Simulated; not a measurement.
Computed results, one entry a study.

## I(V) of Tc(0001) / 5.0 Å / 2 layers Al(111) / 5.0 Å / Tc(0001)

The cell holds 26 atoms: 24 Tc and 2 Al. Cell: a = 2.740 Å, b = 2.740 Å, c = 74.928 Å, α = 90.0°, β = 90.0°, γ = 120.0°. It derives from Tc and Al. Regions: left lead, 12 atoms (12 Tc); right lead, 12 atoms (12 Tc); film, 2 atoms (2 Al). Vacuum lies along c.

```yaml
method: plane-wave DFT, PBE, PAW files; density and current solved under bias between two reservoirs (Landauer), atoms on ideal sites; PAW set dft+soft_1
program: unnamed code
settings_of_one_run: cutoff 500 eV, 8×8×1 k-mesh, Fermi-Dirac occupations, smearing width 0.1 eV, lead face Tc(0001), film Al(111), film layers 2, gap left 5 Å, gap right 5 Å, PAW set dft+soft 1
cost: 2 runs, 21 min in all on 8 threads of Arm Neoverse V1, shared host (the runs of this entry)
notes: The program’s warnings: xc potential rough in thin density. On every other k-point the current without the probe differs by up to 31 % (at 0.5 V), so the mesh isn’t converged.
conductance_at_0_v_with_the_probe: 5.6e13 S/m²
current_density_at_0p5_v_with_the_probe: 1.05e13 A/m²
voltage_drop_at_0p5_v_with_the_probe: 0.493 V
```

With the voltage probe the junction passes 1.0e13 A/m² at 0.5 V and has a conductance of 5.6e13 S/m² at 0 V. With 0.047 G0 per surface cell the junction is in the tunnelling regime.

[Logs are printed without paths, hosts, clocks, repeated set-up lines and the standing remarks that a program may print on its own settings, such as how far it seeks lower states.]

[Hosts, paths, dates, database ids (printed as entryN), source tags and the programs' standing remarks are cut or masked in the printed files.]
